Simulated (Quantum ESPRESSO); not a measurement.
# Carriers in Zn3CdTe4 (ordered alloy, x = 0.75, cubic ordering, run in its primitive cell, cell built by hand), part 2 of 7

Aim: where do the bands of Zn3CdTe4 (ordered alloy, x = 0.75, cubic ordering, run in its primitive cell, cell built by hand) have their extrema, how heavy are electrons and holes, and what Seebeck coefficient follows?

Quantum ESPRESSO 7.5; DFT PBEsol, scalar-relativistic, plane waves, GBRV ultrasoft pseudopotentials.

So far, gap on the ground-state mesh (eV): step 2 (a first look on a coarse mesh) 0.974.

The structure was built from a prototype and need not be the compound's stable phase.

### 3. Relaxation

Band edges move by tens of meV for each per cent of volume, so cell and ions are relaxed before anything is read from the bands.

File relax.in:

```
&control
   calculation = 'vc-relax'
   prefix = 'x'
   outdir = './tmp'
   pseudo_dir = './pseudo'
   tprnfor = .true.
   tstress = .true.
   forc_conv_thr = 2.0d-05
   etot_conv_thr = 1.0d-07
   nstep = 40
/
&system
   ibrav = 0
   nat = 8
   ntyp = 3
   ecutwfc = 45.0
   ecutrho = 270.0
   occupations = 'fixed'
   nbnd = 50
/
&electrons
   conv_thr = 1.0d-11
   mixing_beta = 0.7
   electron_maxstep = 100
/
&ions
/
&cell
   press_conv_thr = 0.1
/
ATOMIC_SPECIES
 Zn     65.3800  Zn.upf
 Cd    112.4140  Cd.upf
 Te    127.6000  Te.upf
CELL_PARAMETERS angstrom
     6.197750000    0.000000000    0.000000000
     0.000000000    6.197750000    0.000000000
     0.000000000    0.000000000    6.197750000
ATOMIC_POSITIONS crystal
 Zn     0.000000000   0.000000000   0.500000000
 Zn     0.000000000   0.500000000   0.000000000
 Zn     0.500000000   0.000000000   0.000000000
 Cd     0.500000000   0.500000000   0.500000000
 Te     0.250000000   0.250000000   0.750000000
 Te     0.250000000   0.750000000   0.250000000
 Te     0.750000000   0.250000000   0.250000000
 Te     0.750000000   0.750000000   0.750000000
K_POINTS automatic
 4 4 4 0 0 0
```

Launch:

```
$ OMP_NUM_THREADS=1 mpirun -n 4 pw.x -nk 4 -in relax.in > relax.out
```

What it wrote:

```text
[banner, memory and clock lines left out]
Program PWSCF v.7.5

     Message from routine setup:
     using ibrav=0 with symmetry is DISCOURAGED, use correct ibrav instead

     G-vector sticks info

     bravais-lattice index     =            0
     lattice parameter (alat)  =      11.7121  a.u.
     unit-cell volume          =    1606.5667 (a.u.)^3
     number of atoms/cell      =            8
     number of atomic types    =            3
     number of electrons       =        96.00
     number of Kohn-Sham states=           50
     kinetic-energy cutoff     =      45.0000  Ry
     charge density cutoff     =     270.0000  Ry
     scf convergence threshold =      1.0E-11
     mixing beta               =       0.7000
     number of iterations used =            8  plain     mixing
     energy convergence thresh.=      1.0E-07
     force convergence thresh. =      2.0E-05
     press convergence thresh. =      1.0E-01
     Exchange-correlation= SLA  PW   PSX  PSC
                           (   1   4  10   8   0   0   0)
     nstep                     =           40

     celldm(1)=  11.712050  celldm(2)=   0.000000  celldm(3)=   0.000000
     celldm(4)=   0.000000  celldm(5)=   0.000000  celldm(6)=   0.000000

     crystal axes: (cart. coord. in units of alat)
               a(1) = (   1.000000   0.000000   0.000000 )
               a(2) = (   0.000000   1.000000   0.000000 )
               a(3) = (   0.000000   0.000000   1.000000 )

     reciprocal axes: (cart. coord. in units 2 pi/alat)
               b(1) = (  1.000000  0.000000  0.000000 )
               b(2) = (  0.000000  1.000000  0.000000 )
               b(3) = (  0.000000  0.000000  1.000000 )

     PseudoPot. # 1 for Zn read from file:
     ./pseudo/Zn.upf
     Pseudo is Ultrasoft, Zval = 20.0
     Using radial grid of  943 points,  6 beta functions with:
                l(1) =   0
                l(2) =   0
                l(3) =   1
                l(4) =   1
                l(5) =   2
                l(6) =   2
     Q(r) pseudized with  8 coefficients,  rinner =    1.100   1.100   1.100
                                                       1.100   1.100

     PseudoPot. # 2 for Cd read from file:
     ./pseudo/Cd.upf
     Pseudo is Ultrasoft + core correction, Zval = 12.0
     Using radial grid of  889 points,  6 beta functions with:
                l(1) =   0
                l(2) =   0
                l(3) =   1
                l(4) =   1
                l(5) =   2
                l(6) =   2
     Q(r) pseudized with  6 coefficients,  rinner =    1.000   1.000   1.000
                                                       1.000   1.000

     PseudoPot. # 3 for Te read from file:
     ./pseudo/Te.upf
     Pseudo is Ultrasoft + core correction, Zval =  6.0
     Using radial grid of  891 points,  5 beta functions with:
                l(1) =   0
                l(2) =   0
                l(3) =   1
                l(4) =   1
[...]
Q(r) pseudized with  6 coefficients,  rinner =    1.800   1.800   1.800
                                                       1.800   1.800

     atomic species   valence    mass     pseudopotential
     Zn               20.00    65.38000     Zn( 1.00)
     Cd               12.00   112.41400     Cd( 1.00)
     Te                6.00   127.60000     Te( 1.00)

     24 Sym. Ops. (no inversion) found

   Cartesian axes

     site n.     atom                  positions (alat units)
         1        Zn     tau(   1) = (   0.0000000   0.0000000   0.5000000  )
         2        Zn     tau(   2) = (   0.0000000   0.5000000   0.0000000  )
         3        Zn     tau(   3) = (   0.5000000   0.0000000   0.0000000  )
         4        Cd     tau(   4) = (   0.5000000   0.5000000   0.5000000  )
         5        Te     tau(   5) = (   0.2500000   0.2500000   0.7500000  )
         6        Te     tau(   6) = (   0.2500000   0.7500000   0.2500000  )
         7        Te     tau(   7) = (   0.7500000   0.2500000   0.2500000  )
         8        Te     tau(   8) = (   0.7500000   0.7500000   0.7500000  )

     number of k points=    10
                       cart. coord. in units 2pi/alat
        k(    1) = (   0.0000000   0.0000000   0.0000000), wk =   0.0312500
        k(    2) = (   0.0000000   0.0000000   0.2500000), wk =   0.1875000
        k(    3) = (   0.0000000   0.0000000  -0.5000000), wk =   0.0937500
        k(    4) = (   0.0000000   0.2500000   0.2500000), wk =   0.3750000
        k(    5) = (   0.0000000   0.2500000  -0.5000000), wk =   0.3750000
        k(    6) = (   0.0000000  -0.5000000  -0.5000000), wk =   0.0937500
        k(    7) = (   0.2500000   0.2500000   0.2500000), wk =   0.2500000
        k(    8) = (   0.2500000   0.2500000  -0.5000000), wk =   0.3750000
        k(    9) = (   0.2500000  -0.5000000  -0.5000000), wk =   0.1875000
        k(   10) = (  -0.5000000  -0.5000000  -0.5000000), wk =   0.0312500

     Dense  grid:   120473 G-vectors     FFT dimensions: (  64,  64,  64)

     Smooth grid:    65267 G-vectors     FFT dimensions: (  54,  54,  54)

     Initial potential from superposition of free atoms

     starting charge      95.4988, renormalised to      96.0000

     negative rho (up, down):  2.097E-02 0.000E+00
     Starting wfcs are   64 randomized atomic wfcs

     per-process dynamical memory:   106.0 Mb

     Self-consistent Calculation

     iteration #  1     ecut=    45.00 Ry     beta= 0.70
     Davidson diagonalization with overlap
     ethr =  1.00E-02,  avg # of iterations =  2.0

     negative rho (up, down):  2.193E-02 0.000E+00

     total energy              =   -1603.47898727 Ry
     estimated scf accuracy    <       1.08317898 Ry

     iteration #  2     ecut=    45.00 Ry     beta= 0.70
     Davidson diagonalization with overlap
     ethr =  1.13E-03,  avg # of iterations =  3.3

     negative rho (up, down):  2.157E-02 0.000E+00

     total energy              =   -1603.80052227 Ry
     estimated scf accuracy    <       2.15992385 Ry

     iteration #  3     ecut=    45.00 Ry     beta= 0.70
     Davidson diagonalization with overlap
     ethr =  1.13E-03,  avg # of iterations =  2.0

     negative rho (up, down):  2.178E-02 0.000E+00

     total energy              =   -1604.13803786 Ry
     estimated scf accuracy    <       0.03455398 Ry

     iteration #  4     ecut=    45.00 Ry     beta= 0.70
     Davidson diagonalization with overlap
     ethr =  3.60E-05,  avg # of iterations =  6.0

     negative rho (up, down):  2.179E-02 0.000E+00

     total energy              =   -1604.15562479 Ry
     estimated scf accuracy    <       0.00809553 Ry

[...]
6        Te     tau(   6) = (   0.2394791   0.7569730   0.2394791  )
         7        Te     tau(   7) = (   0.7569730   0.2394791   0.2394791  )
         8        Te     tau(   8) = (   0.7569730   0.7569730   0.7569730  )

     number of k points=    10
                       cart. coord. in units 2pi/alat
        k(    1) = (   0.0000000   0.0000000   0.0000000), wk =   0.0312500
        k(    2) = (   0.0000000   0.0000000   0.2508901), wk =   0.1875000
        k(    3) = (   0.0000000   0.0000000  -0.5017803), wk =   0.0937500
        k(    4) = (   0.0000000   0.2508901   0.2508901), wk =   0.3750000
        k(    5) = (   0.0000000   0.2508901  -0.5017803), wk =   0.3750000
        k(    6) = (   0.0000000  -0.5017803  -0.5017803), wk =   0.0937500
        k(    7) = (   0.2508901   0.2508901   0.2508901), wk =   0.2500000
        k(    8) = (   0.2508901   0.2508901  -0.5017803), wk =   0.3750000
        k(    9) = (   0.2508901  -0.5017803  -0.5017803), wk =   0.1875000
        k(   10) = (  -0.5017803  -0.5017803  -0.5017803), wk =   0.0312500

     Dense  grid:   119177 G-vectors     FFT dimensions: (  64,  64,  64)

     Smooth grid:    64589 G-vectors     FFT dimensions: (  50,  50,  50)

     Initial potential from superposition of free atoms

     starting charge      95.4988, renormalised to      96.0000

[...]
Starting wfcs are   64 randomized atomic wfcs

     per-process dynamical memory:   117.1 Mb

     Self-consistent Calculation

[...]
total energy              =   -1604.17209340 Ry
[...]
iteration #  9     ecut=    45.00 Ry     beta= 0.70
     Davidson diagonalization with overlap
     ethr =  2.66E-09,  avg # of iterations =  2.0

[...]
total energy              =   -1604.17209362 Ry
     estimated scf accuracy    <       0.00000035 Ry

     iteration # 10     ecut=    45.00 Ry     beta= 0.70
     Davidson diagonalization with overlap
     ethr =  3.69E-10,  avg # of iterations =  3.7

[...]
total energy              =   -1604.17209377 Ry
     estimated scf accuracy    <       0.00000012 Ry

     iteration # 11     ecut=    45.00 Ry     beta= 0.70
     Davidson diagonalization with overlap
     ethr =  1.29E-10,  avg # of iterations =  2.3

     negative rho (up, down):  2.187E-02 0.000E+00

     total energy              =   -1604.17209380 Ry
     estimated scf accuracy    <          6.3E-10 Ry

     iteration # 12     ecut=    45.00 Ry     beta= 0.70
     Davidson diagonalization with overlap
     ethr =  6.57E-13,  avg # of iterations =  9.0

     negative rho (up, down):  2.187E-02 0.000E+00

     total energy              =   -1604.17209380 Ry
     estimated scf accuracy    <          1.5E-10 Ry

     iteration # 13     ecut=    45.00 Ry     beta= 0.70
     Davidson diagonalization with overlap
     ethr =  1.60E-13,  avg # of iterations =  2.9

     negative rho (up, down):  2.187E-02 0.000E+00

     total energy              =   -1604.17209380 Ry
     estimated scf accuracy    <          1.0E-11 Ry

     iteration # 14     ecut=    45.00 Ry     beta= 0.70
     Davidson diagonalization with overlap
     ethr =  1.00E-13,  avg # of iterations =  1.2

     negative rho (up, down):  2.187E-02 0.000E+00

     total energy              =   -1604.17209380 Ry
     estimated scf accuracy    <          7.1E-13 Ry

     iteration # 15     ecut=    45.00 Ry     beta= 0.70
     Davidson diagonalization with overlap
     ethr =  1.00E-13,  avg # of iterations =  1.0

     negative rho (up, down):  2.187E-02 0.000E+00

     total energy              =   -1604.17209380 Ry
     estimated scf accuracy    <          1.8E-13 Ry

     iteration # 16     ecut=    45.00 Ry     beta= 0.70
     Davidson diagonalization with overlap
     ethr =  1.00E-13,  avg # of iterations =  1.0

     negative rho (up, down):  2.187E-02 0.000E+00

     End of self-consistent calculation

          k = 0.0000 0.0000 0.0000 (  8217 PWs)   bands (ev):

[...]
k = 0.0000 0.0000 0.2509 (  8121 PWs)   bands (ev):

[...]
k = 0.0000 0.0000-0.5018 (  8008 PWs)   bands (ev):

  -119.6118-119.6118-119.6118 -73.9385 -73.9384 -73.9384 -73.9384 -73.9384
[...]
8.3430   8.5343

          k = 0.0000 0.2509 0.2509 (  8142 PWs)   bands (ev):

  -119.6119-119.6119-119.6119 -73.9386 -73.9385 -73.9385 -73.9385 -73.9385
[...]
8.1785   8.5080

          k = 0.0000 0.2509-0.5018 (  8098 PWs)   bands (ev):

  -119.6118-119.6118-119.6118 -73.9385 -73.9385 -73.9385 -73.9385 -73.9385
[...]
8.8691   9.1149

          k = 0.0000-0.5018-0.5018 (  8068 PWs)   bands (ev):

  -119.6118-119.6118-119.6118 -73.9385 -73.9385 -73.9385 -73.9385 -73.9385
[...]
8.7431   9.0797

          k = 0.2509 0.2509 0.2509 (  8129 PWs)   bands (ev):

  -119.6119-119.6119-119.6119 -73.9385 -73.9385 -73.9385 -73.9385 -73.9385
[...]
7.7639   8.5358

          k = 0.2509 0.2509-0.5018 (  8068 PWs)   bands (ev):

  -119.6118-119.6118-119.6118 -73.9385 -73.9385 -73.9385 -73.9385 -73.9385
[...]
8.2805   8.4865

          k = 0.2509-0.5018-0.5018 (  8096 PWs)   bands (ev):

  -119.6118-119.6118-119.6118 -73.9385 -73.9385 -73.9385 -73.9385 -73.9385
[...]
-1.0101  -1.0048  -0.8988  -0.8988  -0.8957  -0.8745  -0.8745  -0.8699
    -0.8573  -0.8309  -0.8309  -0.7551   1.0106   1.0385   1.0385   1.2971
     3.8493   4.1058   4.1058   4.2412   4.6513   4.9011   5.0145   5.0145
     8.1956   8.1956

          k =-0.5018-0.5018-0.5018 (  8144 PWs)   bands (ev):

  -119.6119-119.6119-119.6119 -73.9385 -73.9385 -73.9385 -73.9385 -73.9385
   -73.9385 -73.9303 -73.9303 -73.9303  -5.1913  -5.1913  -5.1913  -5.1053
    -2.2665  -2.2665  -2.2665  -2.2569  -2.2569  -1.0591  -1.0591  -1.0591
    -1.0056  -1.0056  -0.8873  -0.8873  -0.8873  -0.8628  -0.8628  -0.8628
    -0.7913  -0.7913  -0.7913  -0.7294   0.6789   0.6789   0.6789   0.8899
     4.7113   4.7113   4.8733   4.8733   4.8733   5.0879   5.0879   5.0879
     7.4304   7.4304

     highest occupied, lowest unoccupied level (ev):     5.7936    6.8144

!    total energy              =   -1604.17209380 Ry
     estimated scf accuracy    <          1.1E-13 Ry

     The total energy is the sum of the following terms:
     one-electron contribution =   -1557.02175147 Ry
     hartree contribution      =     806.48573515 Ry
     xc contribution           =    -221.70271588 Ry
     ewald contribution        =    -631.93336159 Ry

     convergence has been achieved in  16 iterations

     negative rho (up, down):  2.187E-02 0.000E+00

     Forces acting on atoms (cartesian axes, Ry/au):

     atom    1 type  1   force =     0.00000000    0.00000000    0.00000000
     atom    2 type  1   force =     0.00000000    0.00000000    0.00000000
     atom    3 type  1   force =     0.00000000    0.00000000    0.00000000
     atom    4 type  2   force =     0.00000000    0.00000000    0.00000000
     atom    5 type  3   force =     0.00000154    0.00000154   -0.00000154
     atom    6 type  3   force =     0.00000154   -0.00000154    0.00000154
     atom    7 type  3   force =    -0.00000154    0.00000154    0.00000154
     atom    8 type  3   force =    -0.00000154   -0.00000154   -0.00000154

     Total force =     0.000005     Total SCF correction =     0.000001
     SCF correction compared to forces is large: reduce conv_thr to get better values

     Computing stress (Cartesian axis) and pressure

     negative rho (up, down):  2.187E-02 0.000E+00
          total   stress  (Ry/bohr**3)                   (kbar)     P=        0.11
   0.00000073   0.00000000   0.00000000            0.11        0.00        0.00
   0.00000000   0.00000073   0.00000000            0.00        0.11        0.00
   0.00000000   0.00000000   0.00000073            0.00        0.00        0.11

     XML data file, charge density, pseudopotentials, collected wavefunctions
```

It took 7 min on 4 MPI ranks of Arm Neoverse V1, shared host; peak memory 0.27 GiB.

The steps of the relaxation:

```csv
step,energy less that of the first step (eV),largest force (eV/Å),volume (Å³)
1,0.0000,1.0797,238.07
2,-0.0846,0.8264,238.03
3,-0.1715,0.4719,237.61
4,-0.2177,0.0261,236.55
5,-0.2181,0.0046,236.24
6,-0.2183,0.0117,235.93
7,-0.2184,0.0072,235.59
8,-0.2184,0.0016,235.54
9,-0.2184,0.0001,235.54
10,-0.2159,0.0001,235.54
```

```csv
"conventional cell, symmetrised",before,after,change
a (Å),6.198,6.176,-0.4 %
b (Å),6.198,6.176,-0.4 %
c (Å),6.198,6.176,-0.4 %
volume (Å³/atom),29.76,29.44,-1.1 %
```

The atoms that moved most (Å, as changes of fractional coordinates times the final cell):

```csv
atom,dx,dy,dz,length
Te8,0.060,0.060,0.060,0.103
Te7,0.060,-0.060,-0.060,0.103
Te5,-0.060,-0.060,0.060,0.103
Te6,-0.060,0.060,-0.060,0.103
```

Final coordinates:

```cif
data_structure
_symmetry_space_group_name_H-M 'P 1'
_symmetry_Int_Tables_number 1
_cell_length_a 6.1758
_cell_length_b 6.1758
_cell_length_c 6.1758
_cell_angle_alpha 90.000
_cell_angle_beta 90.000
_cell_angle_gamma 90.000
_cell_volume 235.54
loop_
_atom_site_label
_atom_site_type_symbol
_atom_site_fract_x
_atom_site_fract_y
_atom_site_fract_z
_atom_site_occupancy
Zn1 Zn 0.00000 0.00000 0.50000 1
Zn2 Zn 0.00000 0.50000 0.00000 1
Zn3 Zn 0.50000 0.00000 0.00000 1
Cd4 Cd 0.50000 0.50000 0.50000 1
Te5 Te 0.24033 0.24033 0.75967 1
Te6 Te 0.24033 0.75967 0.24033 1
Te7 Te 0.75967 0.24033 0.24033 1
Te8 Te 0.75967 0.75967 0.75967 1
```

Numbers from this step:

```yaml
free_energy: -21825.8732 eV
energy_per_atom: -2728.2342 eV
volume_per_atom: 29.44 Å³
pressure: 0.01100 GPa
gap_on_the_ground_state_mesh: 1.021 eV
```

The relaxation ends with a largest force of 6.9e-5 eV/Å.

(Continued in part 3 of 7.)

[Launcher and loader lines and one remark on files are left out of these logs.]

[Logs are printed without paths, hosts, clocks, repeated set-up lines and the standing remarks that a program may print on its own settings, such as how far it seeks lower states.]

[Hosts, paths, dates, database ids (printed as entryN), source tags and the programs' standing remarks are cut or masked in the printed files.]
